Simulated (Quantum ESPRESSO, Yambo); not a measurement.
A series of runs on HfS2 (1T monolayer).

The cell holds 3 atoms: 1 Hf and 2 S. Cell: a = 3.654 Å, b = 3.654 Å, c = 16.000 Å, α = 90.0°, β = 90.0°, γ = 120.0°. Vacuum lies along c.

```xyz
3
Lattice="3.6538 0.0000 0.0000 -1.8269 3.1643 0.0000 0.0000 0.0000 16.0000" Properties=species:S:1:pos:R:3
Hf    0.0000    0.0000    8.0000
S     0.0000    2.1095    9.4429
S     1.8269    1.0548    6.5571
```

The structure was relaxed with PBE. The runs that relaxed it are not among those shown. Spin-orbit coupling is left out unless a run names it.

Bethe-Salpeter runs on one mesh (6×6×1) under biaxial strain per length, each on levels shifted by its own G0W0 run. Program: Yambo 5.3.0.

```tsv
run	strain (%)	binding (eV)	lowest exciton (eV)
-2 %	-2	1.033	2.875
-1 %	-1	1.039	2.925
+0 %	0	1.050	2.959
+2 %	2	1.073	3.009
+4 %	4	1.136	2.990
```

Question: Fit the last column against the strain by a parabola and predict the withheld run, +1 % (strain = 1). How good is the prediction?

A parabola y = a + b x + c x² by least squares on 5 rows; the slopes between neighbouring rows, +0.0494, +0.0339, +0.0252 and -0.0097 eV per %, show how far the series bends.

lowest exciton: 2.964 +0.0325 x −0.0064 x² eV, with an r.m.s. residual of 0.004 eV. It predicts 2.990 eV; the run gave 2.985 eV, a miss of −0.005 eV, 4 % of the range of the series. The prediction is good.

At zero strain the line moves by +33 meV per % and the binding by +11, so the direct gap moves by their sum, +43. One mesh does not settle the size of the binding.

Limits: not at the basis limit; no spin-orbit coupling.

Wall times in the study that this comes from, which may hold more runs than are used here (PBE, HfS2, 3 atoms, cutoff 50 Ry), on shared hosts:

| program | run | k-mesh | bands | empty bands | hardware | runs | wall time |
| --- | --- | --- | --- | --- | --- | --- | --- |
| Quantum ESPRESSO's pw.x | SCF | 9×9×1 | – | – | 8 MPI ranks of AMD EPYC 7R43 (Zen 3) | 4 | 10 to 14 s each |
| Quantum ESPRESSO's pw.x | states at fixed density | 6×6×1 | 98 | – | 8 MPI ranks of AMD EPYC 7R43 (Zen 3) | 6 | 9.1 to 11 s each |
| Quantum ESPRESSO's pw.x | SCF | 12×12×1 | – | – | 8 MPI ranks of AMD EPYC 7R43 (Zen 3) | 2 | 17 to 21 s each |

Each time is that of one step. Some steps read the files of earlier runs, which need not all be listed here.

[Paths, hosts, dates, memory and timing lines, banners, echoed tables and standing remarks are left out of the program output.]

[Logs are printed without paths, hosts, clocks, repeated set-up lines and the standing remarks that a program may print on its own settings, such as how far it seeks lower states.]

[Runs of the session that timed out or met a known fault of the program may be left out.]

[Hosts, paths, dates, database ids (printed as entryN), source tags and the programs' standing remarks are cut or masked in the printed files.]

[This study's Quantum ESPRESSO runs used version 7.5.]
